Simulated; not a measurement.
# Simulated STM of Fe monolayer on Mo(110), started ferromagnetic, part 2 of 3

Aim: Tersoff-Hamann images and vacuum spectra of Fe monolayer on Mo(110), started ferromagnetic.

Plane-wave DFT, PBE, built-in PAW (the session's first sound run).

So far. Step 2 (Relaxing the slab): The work function of the upper face is 4.23 eV.

### 3. Band densities for the images

This step: plane-wave DFT, PBE, built-in PAW; Tersoff-Hamann images.

In the Tersoff-Hamann model the current follows the density of the states between the Fermi level and the bias, at the tip's place. That density is a faint tail, so the mesh is dense, empty bands are added and converged tightly, and narrow windows give the spectrum.

The input, input.yaml:

```yaml
crystal:
  lattice:
    - [4.4547727215, 0.0, 0.0]
    - [0.0, 3.15, 0.0]
    - [0.0, 0.0, 25.718626612]
  atoms:
    - { symbol: Mo, position: [0.0, 0.0, 0.330499763] }
    - { symbol: Mo, position: [0.5, 0.5, 0.330499763] }
    - { symbol: Mo, position: [0.0, 0.5, 0.4171057235] }
    - { symbol: Mo, position: [0.5, 0.0, 0.4171057235] }
    - { symbol: Mo, position: [0.0, 0.0, 0.5042365841] }
    - { symbol: Mo, position: [0.5, 0.5, 0.5042365841] }
    - { symbol: Mo, position: [0.0, 0.5, 0.5915547913] }
    - { symbol: Mo, position: [0.5, 0.0, 0.5915547913] }
    - { symbol: Fe, position: [0.0, 0.0, 0.6671405035], spin: 3.0 }
    - { symbol: Fe, position: [0.5, 0.5, 0.6671405035], spin: 3.0 }
magnetization:
  spin_polarized: true
kpoints:
  mp_grid: { grid: [14, 20, 1] }
hamiltonian:
  xc: pbe
scf:
  occupations: { method: fermi_dirac, width: 0.05 }
  convergence: { dr2_threshold: 1.0e-09 }
  n_extra_bands: 22
efield:
  axis: 3
  dipole_correction: true
  ramp_position: 0.97
  ramp_width: 0.06
output:
  band_densities:
    - { e_range: [-0.1, 0] }
    - { e_range: [-0.5, 0] }
    - { e_range: [-1.0, 0] }
    - { e_range: [0, 0.1] }
    - { e_range: [0, 0.5] }
    - { e_range: [0, 1.0] }
    - { e_range: [-2.0, -1.8] }
    - { e_range: [-1.8, -1.6] }
    - { e_range: [-1.6, -1.4] }
    - { e_range: [-1.4, -1.2] }
    - { e_range: [-1.2, -1.0] }
    - { e_range: [-1.0, -0.8] }
    - { e_range: [-0.8, -0.6] }
    - { e_range: [-0.6, -0.4] }
    - { e_range: [-0.4, -0.2] }
    - { e_range: [-0.2, 0.0] }
    - { e_range: [0.0, 0.2] }
    - { e_range: [0.2, 0.4] }
    - { e_range: [0.4, 0.6] }
    - { e_range: [0.6, 0.8] }
    - { e_range: [0.8, 1.0] }
    - { e_range: [1.0, 1.2] }
    - { e_range: [1.2, 1.4] }
    - { e_range: [1.4, 1.6] }
    - { e_range: [1.6, 1.8] }
    - { e_range: [1.8, 2.0] }
  band_residual_tolerance: 0.0001
  dos: { projected: true, e_range: [-5, 4] }
  write_potential: true
  write_density: true
  volumetric_format: npy
```

The run is started by

```console
$ dft run input.yaml --threads 4 --pin off --max-ram 6144MiB --backend cpu --events-out ev --progress --plain --runs-dir out
```

Numbers of over 12 decimals in the logs are rounded to 6 here.

Output:

```text
[...]
Crystal: 10 atoms, lattice volume = 360.898 Å³
Basis set: ecut = 420 eV, 7065 PW (Γ)
Bands: 94, of which v1, the nominal top of the filled ones, is band 72 counted from 1 (71 counted from 0)
Symmetry: 8 space group operations
k-points: 88 of 280
[...]
Starting moments: Σ|m| = 6 μB on 2 of 10 sites
[...]
SCF iter   1: F=—  HF=-48609.304423 eV  |F-HF|=—  |Δ(HF+E_count)|=         —  Δρ=3.38e-2 (↑3.25e-2 ↓3.38e-2)  dr2=6.05e1  dr2_m=1.00e-1  M=5.326 μB ∫|m|=5.873 μB  β_m=1.00  ethr=3.10e-3  p=-0.000 e·Å  D=-1.62e-6 V/Å  ΔV_dip=0.00 eV  dr2_dipole=1.57e1  V_vac-E_F(+/−)=6.40/6.40 eV  ⟨swp⟩=8.1  Hψ=72329  notcnv=0  defer=170
[...]
SCF iter  15: F=-48604.173758 eV  HF=-48604.173758 eV  |F-HF|=2.69e-10  |Δ(HF+E_count)|=  7.28e-12  Δρ=1.45e-7 (↑1.29e-7 ↓1.45e-7)  dr2=6.55e-10  dr2_m=4.87e-12  M=4.708 μB ∫|m|=5.778 μB  ethr=1.00e-12  p=0.030 e·Å  D=1.50e-2 V/Å  ΔV_dip=-0.38 eV  dr2_dipole=2.50e-10  V_vac-E_F(+/−)=4.23/4.61 eV  ⟨swp⟩=12.1  Hψ=71944  notcnv=0
SCF 1 converged in 15 iterations: F = -48604.173758 eV  dr2 = 6.55e-10
[...]
solved again in the potential of the output density, not every published eigenvalue holds within its bar: in spin ↑, 1657 eigenvalues moved, the lowest at band 0; the one that moved furthest (k=0, band 1), published at -82.323 eV, moved by -0.00024 eV, against a bar of 0.00012 eV; in spin ↓, 1654 eigenvalues moved, the lowest at band 0; the one that moved furthest (k=0, band 1), published at -79.448 eV, moved by -0.0 [...]
[...]
NSCF: frozen V_eff on 64 k-points
efield: sawtooth ramp at fractional position 0.9700 (kept from the solve that this one continues, or follows in the run), width 0.0600; the density the first Hamiltonian is built on has a dipole p = 0.030 e·Å; the dipole correction subtracts the counter field D = 1.50e-2 V/Å, which shifts the + side's vacuum level by -0.38 eV against the − side's; the planar-averaged density in the ramp window peaks in size at 1.6e-5 e/Å³
SCF converged after 15 iterations
Magnetization: 4.7076 μB (74.3538 up, 69.6462 down)
Absolute magnetization: 5.7865 μB (∫|ρ↑−ρ↓|, with the PAW one-centre terms)
[...]
Per-site moments (μB) at R_I (Å): [(-0.00663113, 1.125292), (-0.00663113, 1.125292), (-0.00316597, 1.125292), (-0.00316597, 1.125292), (-0.00770191, 1.125292), (-0.00770191, 1.125292), (-0.109837, 1.032042), (-0.109837, 1.032042), (2.503777, 1.032042), (2.503777, 1.032042)]
Free energy (F): -48604.173758 eV
[...]
Internal energy: -48604.101509 eV  (E = F + TS)
E sigma→0 (E₀):  -48604.137634 eV
Entropy (-TS):   -0.072248 eV (-7.225 meV/atom)
Fermi energy:    5.977336 eV
Dipole field:    D = 0.014977 V/Å  (p = 0.029871 e·Å, saw-weighted, corrected)
Work function:   Φ+ = 4.2295 eV   Φ− = 4.6147 eV
[...]
--- Band table (eV; the first three rows and the last of 176) ---
  k-point 0 ↑: bands = [... 68 lower, 5.0203, 5.2133, 5.2636, 5.3008, 6.1081, 6.4171, 6.5855, 6.6734, ... 18 higher]
  k-point 1 ↑: bands = [... 68 lower, 4.9438, 5.1613, 5.1872, 5.3845, 6.1480, 6.3327, 6.4191, 6.7629, ... 18 higher]
  k-point 2 ↑: bands = [... 68 lower, 4.7804, 5.0348, 5.0937, 5.4807, 6.1128, 6.2269, 6.2348, 6.6709, ... 18 higher]
  k-point 87 ↓: bands = [... 68 lower, 6.9184, 6.9184, 7.1528, 7.1528, 7.4381, 7.4381, 7.5038, 7.5038, ... 18 higher]
--- Band densities, each state counted as filled ---
  window                                       electrons  max residual (eV)  cut levels
  e_range: [-0.1, 0]                 0.435714 + 0.407143             2.1e-6           0
  e_range: [-0.5, 0]                 1.871429 + 2.571429             3.0e-6           0
  e_range: [-1, 0]                   4.042857 + 5.778571             3.0e-6           0
  e_range: [0, 0.1]                  0.371429 + 0.407143             3.1e-6           0
  e_range: [0, 0.5]                  2.421429 + 2.750000             2.8e-5           0
  e_range: [0, 1]                    4.989286 + 6.271429             3.5e-5           0
  e_range: [-2, -1.8]                1.550000 + 1.353571             2.6e-6           0
  e_range: [-1.8, -1.6]              1.678571 + 1.485714             2.2e-6           0
  e_range: [-1.6, -1.4]              1.725000 + 1.207143             2.3e-6           0
  e_range: [-1.4, -1.2]              1.667857 + 0.996429             2.2e-6           0
  e_range: [-1.2, -1]                1.142857 + 1.082143             2.2e-6           0
  e_range: [-1, -0.8]                1.003571 + 1.117857             2.2e-6           0
  e_range: [-0.8, -0.6]              0.839286 + 1.375000             2.1e-6           0
  e_range: [-0.6, -0.4]              0.678571 + 1.232143             2.4e-6           0
  e_range: [-0.4, -0.2]              0.664286 + 1.089286             1.9e-6           0
  e_range: [-0.2, 0]                 0.857143 + 0.964286             3.0e-6           0
  e_range: [0, 0.2]                  0.917857 + 0.914286             5.2e-6           0
  e_range: [0.2, 0.4]                0.928571 + 1.221429             6.3e-6           0
  e_range: [0.4, 0.6]                1.032143 + 1.257143             3.4e-5           0
  e_range: [0.6, 0.8]                0.921429 + 1.292857             3.5e-5           0
  e_range: [0.8, 1]                  1.189286 + 1.585714             3.0e-5           0
  e_range: [1, 1.2]                  1.200000 + 1.664286             4.3e-5           0
  e_range: [1.2, 1.4]                1.271429 + 2.010714             5.0e-5           0
  e_range: [1.4, 1.6]                1.225000 + 1.889286             3.5e-5           0
  e_range: [1.6, 1.8]                1.475000 + 1.714286             3.4e-5           0
  e_range: [1.8, 2]                  1.496429 + 1.885714             3.4e-5           0
```

Wall time 4.5 min (4 threads of Intel Xeon Platinum 8488C (Sapphire Rapids), shared host); peak memory 5.5 GiB.

In the SCF lines HF is the Harris–Foulkes energy and dr2 the Hartree energy of the density residual, in eV; the loop may stop once dr2 is under the threshold and the program's other checks hold. Hψ counts applications of the Hamiltonian.

This step gave:

```
energy at zero smearing        : -48604.1376 eV
total moment                   : 4.708 μB
work function, lower face      : 4.615 eV
dipole along the normal        : 0.02987 e·Å
decay constant at -0.1 V       : 1.086 Å⁻¹
decay constant at -0.5 V       : 1.130 Å⁻¹
decay constant at -1 V         : 1.159 Å⁻¹
decay constant at +0.1 V       : 1.145 Å⁻¹
decay constant at +0.5 V       : 1.014 Å⁻¹
decay constant at +1 V         : 0.9924 Å⁻¹
step between the vacuum levels : -0.3852 eV
```

Tip height over the top atom over a1 and a2. Constant current at the density 1.572e-05 e/Å^3, sample bias +0.1 V.

Ten even steps from '_' (3.486 Å) to '@' (3.509 Å):
```
--==++**##@@@@@@@@%%**++--..______..--++**%%@@@@@@@@##**++==
--==++**##@@@@@@@@%%**++--..______..--++**%%@@@@@@@@##**++==
----==**##%%@@@@@@%%##++--::______::--++##%%@@@@@@%%##**==--
----==**##%%@@@@@@%%##++--::......::--++##%%@@@@@@%%##**==--
----==++**%%@@@@@@@@##**==--::..::--==**##@@@@@@@@%%**++==--
::::--++**##@@@@@@@@##**++--::::::--++**##@@@@@@@@##**++--::
..::--==**##@@@@@@@@%%**++==------==++**%%@@@@@@@@##**==--::
....::--++##%%@@@@@@%%##**==------==**##%%@@@@@@%%##++--::..
____::--++##%%@@@@@@%%##**==------==**##%%@@@@@@%%##++--::__
____..--++**%%@@@@@@@@##**++==--==++**##@@@@@@@@%%**++--..__
____..--++**%%@@@@@@@@##**++==--==++**##@@@@@@@@%%**++--..__
____..--==**%%@@@@@@@@##**++==--==++**##@@@@@@@@%%**==--..__
____..--++**%%@@@@@@@@##**++==--==++**##@@@@@@@@%%**++--..__
____..--++**%%@@@@@@@@##**++==--==++**##@@@@@@@@%%**++--..__
____::--++##%%@@@@@@%%##**==------==**##%%@@@@@@%%##++--::__
....::--++##%%@@@@@@%%##**==------==**##%%@@@@@@%%##++--::..
..::--==**##@@@@@@@@%%**++==------==++**%%@@@@@@@@##**==--::
::::--++**##@@@@@@@@##**++--::::::--++**##@@@@@@@@##**++--::
----==++**%%@@@@@@@@##**==--::..::--==**##@@@@@@@@%%**++==--
----==**##%%@@@@@@%%##++--::......::--++##%%@@@@@@%%##**==--
----==**##%%@@@@@@%%##++--::______::--++##%%@@@@@@%%##**==--
--==++**##@@@@@@@@%%**++--..______..--++**%%@@@@@@@@##**++==
--==++**##@@@@@@@@%%**++--..______..--++**%%@@@@@@@@##**++==
--==++**##@@@@@@@@%%**==--..______..--==**%%@@@@@@@@##**++==
```
Columns: a1 from 0 to 0.967; rows upwards: a2 from 0 to 0.958.

Tip height over the top atom over a1 and a2. Constant current at the density 1.614e-05 e/Å^3, sample bias +0.1 V, tip polarisation 0.4 along the up spin.

Values in Å, 12 rows by 16 columns, each cell a mean:
```
3.503 3.504 3.506 3.507 3.504 3.499 3.492 3.487 3.486 3.490 3.495 3.502 3.506 3.507 3.505 3.503
3.500 3.502 3.505 3.506 3.504 3.500 3.495 3.490 3.489 3.492 3.497 3.502 3.506 3.506 3.503 3.501
3.496 3.498 3.502 3.504 3.505 3.503 3.498 3.495 3.494 3.496 3.501 3.504 3.505 3.504 3.500 3.497
3.491 3.494 3.499 3.503 3.505 3.505 3.502 3.499 3.498 3.500 3.503 3.505 3.505 3.501 3.496 3.492
3.487 3.491 3.496 3.502 3.506 3.506 3.505 3.502 3.502 3.504 3.506 3.506 3.504 3.500 3.494 3.488
3.485 3.489 3.495 3.501 3.506 3.507 3.506 3.504 3.503 3.505 3.507 3.507 3.504 3.498 3.492 3.486
3.486 3.490 3.495 3.502 3.506 3.507 3.505 3.503 3.503 3.504 3.506 3.507 3.504 3.499 3.493 3.487
3.489 3.492 3.497 3.502 3.506 3.506 3.504 3.501 3.500 3.502 3.505 3.506 3.504 3.500 3.495 3.490
3.494 3.496 3.500 3.504 3.505 3.504 3.500 3.497 3.496 3.499 3.502 3.504 3.505 3.503 3.498 3.495
3.498 3.500 3.503 3.505 3.505 3.501 3.496 3.492 3.491 3.494 3.499 3.503 3.505 3.505 3.502 3.499
3.502 3.504 3.506 3.506 3.504 3.500 3.494 3.488 3.487 3.491 3.496 3.502 3.506 3.506 3.505 3.502
3.503 3.505 3.507 3.507 3.504 3.498 3.492 3.486 3.485 3.489 3.495 3.501 3.506 3.507 3.506 3.504
```
Columns: a1 from 0 to 0.967; rows upwards: a2 from 0 to 0.958.

Tip height over the top atom over a1 and a2. Constant current at the density 2.100e-04 e/Å^3, sample bias +0.5 V, tip polarisation 0.4 along the up spin.

Ten even steps from '_' (3.490 Å) to '@' (3.505 Å):
```
@@@@@@@@@@@@@@####**==--....______....--==**####@@@@@@@@@@@@
@@@@@@@@@@@@%%####**==--::..........::--==**####%%@@@@@@@@@@
%%@@@@@@@@@@%%####**++==--::......::--==++**####%%@@@@@@@@@@
######%%%%%%%%####****++--------------++****####%%%%%%%%####
####################****++==========++****##################
**********############******************############********
======++****######################################****++====
--------++****####%%%%%%%%##########%%%%%%%%####****++------
....::--==++**####%%@@@@@@@@@@%%@@@@@@@@@@%%####**++==--::..
......::--==**####%%@@@@@@@@@@@@@@@@@@@@@@%%####**==--::....
____....--==**####@@@@@@@@@@@@@@@@@@@@@@@@@@####**==--....__
____....--==**####@@@@@@@@@@@@@@@@@@@@@@@@@@####**==--....__
____....--==**####@@@@@@@@@@@@@@@@@@@@@@@@@@####**==--....__
......::--==**####%%@@@@@@@@@@@@@@@@@@@@@@%%####**==--::....
....::--==++**####%%@@@@@@@@@@%%@@@@@@@@@@%%####**++==--::..
--------++****####%%%%%%%%##########%%%%%%%%####****++------
======++****######################################****++====
**********############******************############********
####################****++==========++****##################
######%%%%%%%%####****++--------------++****####%%%%%%%%####
%%@@@@@@@@@@%%####**++==--::......::--==++**####%%@@@@@@@@@@
@@@@@@@@@@@@%%####**==--::..........::--==**####%%@@@@@@@@@@
@@@@@@@@@@@@@@####**==--....______....--==**####@@@@@@@@@@@@
@@@@@@@@@@@@@@####**==--....______....--==**####@@@@@@@@@@@@
```
Columns: a1 from 0 to 0.967; rows upwards: a2 from 0 to 0.958.

Tip height over the top atom over a1 and a2. Constant current at the density 4.112e-04 e/Å^3, sample bias +1 V.

Values in Å, 12 rows by 16 columns, each cell a mean:
```
3.507 3.507 3.506 3.504 3.501 3.497 3.493 3.490 3.489 3.491 3.495 3.499 3.503 3.505 3.506 3.507
3.504 3.504 3.504 3.503 3.501 3.498 3.495 3.493 3.492 3.494 3.497 3.500 3.502 3.504 3.504 3.504
3.500 3.500 3.501 3.502 3.502 3.501 3.499 3.498 3.497 3.498 3.500 3.501 3.502 3.501 3.501 3.500
3.495 3.496 3.498 3.500 3.502 3.503 3.503 3.502 3.502 3.502 3.503 3.502 3.501 3.499 3.497 3.495
3.491 3.492 3.495 3.499 3.502 3.504 3.505 3.505 3.505 3.505 3.505 3.504 3.501 3.497 3.494 3.491
3.488 3.491 3.494 3.498 3.503 3.505 3.507 3.507 3.507 3.507 3.506 3.504 3.501 3.496 3.492 3.489
3.489 3.491 3.495 3.499 3.503 3.505 3.506 3.507 3.507 3.507 3.506 3.504 3.501 3.497 3.493 3.490
3.492 3.494 3.497 3.499 3.502 3.504 3.504 3.504 3.504 3.504 3.504 3.503 3.501 3.498 3.495 3.493
3.497 3.498 3.500 3.501 3.502 3.501 3.501 3.500 3.500 3.500 3.501 3.502 3.502 3.501 3.499 3.498
3.502 3.502 3.503 3.502 3.501 3.499 3.497 3.495 3.495 3.496 3.498 3.500 3.502 3.503 3.503 3.502
3.505 3.505 3.505 3.504 3.501 3.497 3.494 3.491 3.491 3.492 3.495 3.499 3.502 3.504 3.505 3.505
3.507 3.507 3.506 3.504 3.501 3.496 3.492 3.489 3.488 3.491 3.494 3.498 3.503 3.505 3.507 3.507
```
Columns: a1 from 0 to 0.967; rows upwards: a2 from 0 to 0.958.

Density over a1 and a2. Constant height 3.5 Å over the top atom, sample bias -1 V.

Ten even steps from '0' (1.69 × 1e-4 e/Å³) to '9' (1.83 × 1e-4 e/Å³):
```
000123456778999999987765432100
001123456678899999887665432110
112233456677888888877665433221
223334456667777777776665443332
444445555666666666666655554444
555555555555555555555555555555
666666655554444444445555666666
777776665443332223334456667777
888877665433221112233456677888
999887665432110001123456678899
999987765432100000123456778999
999987765432100000123456778999
999987765432100000123456778999
999887665432110001123456678899
888877665433221112233456677888
777776665443332223334456667777
666666655554444444445555666666
555555555555555555555555555555
444445555666666666666655554444
223334456667777777776665443332
112233456677888888877665433221
001123456678899999887665432110
000123456778999999987765432100
000123456778999999987765432100
```
Columns: a1 from 0 to 0.967; rows upwards: a2 from 0 to 0.958.

The local density of states 4 A over the top atom by energy, zero at the Fermi level; values in e/(Å³ eV):

```
energy (eV)  mean over the cell  over the first top atom  over the second top atom  over Fe (atom 9)  over Mo (atom 7)
      -1.90              5.8e-6                   5.6e-6                    5.6e-6            5.6e-6            5.8e-6
      -1.70              7.5e-6                   7.5e-6                    7.5e-6            7.5e-6            7.4e-6
      -1.50              9.3e-6                   9.8e-6                    9.8e-6            9.8e-6            9.0e-6
      -1.30              1.3e-5                   1.4e-5                    1.4e-5            1.4e-5            1.3e-5
      -1.10              6.3e-6                   6.2e-6                    6.2e-6            6.2e-6            6.5e-6
      -0.90              1.2e-5                   1.2e-5                    1.2e-5            1.2e-5            1.3e-5
      -0.70              6.2e-5                   6.0e-5                    6.0e-5            6.0e-5            6.5e-5
      -0.50              7.3e-5                   7.1e-5                    7.1e-5            7.1e-5            7.5e-5
      -0.30              6.9e-5                   6.8e-5                    6.8e-5            6.8e-5            7.0e-5
      -0.10              6.2e-5                   6.1e-5                    6.1e-5            6.1e-5            6.2e-5
      -0.05              7.9e-5                   7.8e-5                    7.8e-5            7.8e-5            7.9e-5
       0.05              5.0e-5                   5.0e-5                    5.0e-5            5.0e-5            4.9e-5
       0.10              9.3e-5                   9.3e-5                    9.3e-5            9.3e-5            9.3e-5
       0.30              1.9e-4                   1.9e-4                    1.9e-4            1.9e-4            1.9e-4
       0.50              2.0e-4                   2.0e-4                    2.0e-4            2.0e-4            2.0e-4
       0.70              1.4e-4                   1.5e-4                    1.5e-4            1.5e-4            1.4e-4
       0.90              1.4e-4                   1.4e-4                    1.4e-4            1.4e-4            1.4e-4
       1.10              2.3e-4                   2.4e-4                    2.4e-4            2.4e-4            2.3e-4
       1.30              3.0e-4                   3.1e-4                    3.1e-4            3.1e-4            3.0e-4
       1.50              1.8e-4                   1.8e-4                    1.8e-4            1.8e-4            1.7e-4
       1.70              2.2e-4                   2.3e-4                    2.3e-4            2.3e-4            2.2e-4
       1.90              2.1e-4                   2.1e-4                    2.1e-4            2.1e-4            2.0e-4
```

[end of part 2 of 3]

[Logs are printed without paths, hosts, clocks, repeated set-up lines and the standing remarks that a program may print on its own settings, such as how far it seeks lower states.]

[Hosts, paths, dates, database ids (printed as entryN), source tags and the programs' standing remarks are cut or masked in the printed files.]
